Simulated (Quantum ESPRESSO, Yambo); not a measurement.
Two runs on MoSeS (2H monolayer (Janus)).

The cell holds 3 atoms: 1 Mo, 1 S and 1 Se. Cell: a = 3.252 Å, b = 3.252 Å, c = 16.000 Å, α = 90.0°, β = 90.0°, γ = 120.0°. It derives from  ([{'formula': 'MoS2', 'spacegroup': 194, 'source': 'prototype of the bulk crystal'}, {'formula': 'MoSe2', 'spacegroup': 194, 'source': 'prototype of the bulk crystal'}]). Vacuum lies along c.

```
Mo S Se
1.0
     3.25209    0.00000    0.00000
    -1.62605    2.81640    0.00000
     0.00000    0.00000   16.00000
Mo S Se
1 1 1
Direct
  0.33333 0.66667 0.50369
  0.66667 0.33333 0.59919
  0.66667 0.33333 0.39712
```

The structure was relaxed with PBE. The runs that relaxed it are not among those shown.

The first (Yambo, G0W0 on PBE, norm-conserving files, 6×6×1 mesh, 76 bands, screening to 95.2 eV, Godby-Needs plasmon pole) moved the gap on the mesh from 1.56 eV to 2.42 eV.

Q: What gap does the second give (Yambo, evGW0 on PBE, norm-conserving files, 6×6×1 mesh, 76 bands, screening to 95.2 eV, Godby-Needs plasmon pole, carried to self-consistency)?

2.53 eV, that is +0.11 eV from the first. Updating the levels in G widens the gap a little.

The many-body steps are scalar-relativistic: spin-orbit coupling is not in them.

Wall times in the study that this comes from, which may hold more runs than are used here (PBE, MoSeS, 3 atoms, cutoff 104 Ry), on shared hosts:

| program | run | k-mesh | bands | hardware | wall time |
| --- | --- | --- | --- | --- | --- |
| Quantum ESPRESSO's pw.x | SCF | 12×12×1 | – | 8 MPI ranks of Arm Neoverse V2 | 27 s |
| Quantum ESPRESSO's pw.x | states at fixed density | 6×6×1 | 76 | 8 MPI ranks of Arm Neoverse V2 | 12 s |

Each time is that of one step. Some steps read the files of earlier runs, which need not all be listed here.

[Paths, hosts, dates, memory and timing lines, banners, echoed tables and standing remarks are left out of the program output.]

[Logs are printed without paths, hosts, clocks, repeated set-up lines and the standing remarks that a program may print on its own settings, such as how far it seeks lower states.]

[Runs of the session that timed out or met a known fault of the program may be left out.]

[Hosts, paths, dates, database ids (printed as entryN), source tags and the programs' standing remarks are cut or masked in the printed files.]

[This study's Quantum ESPRESSO runs used version 7.5.]
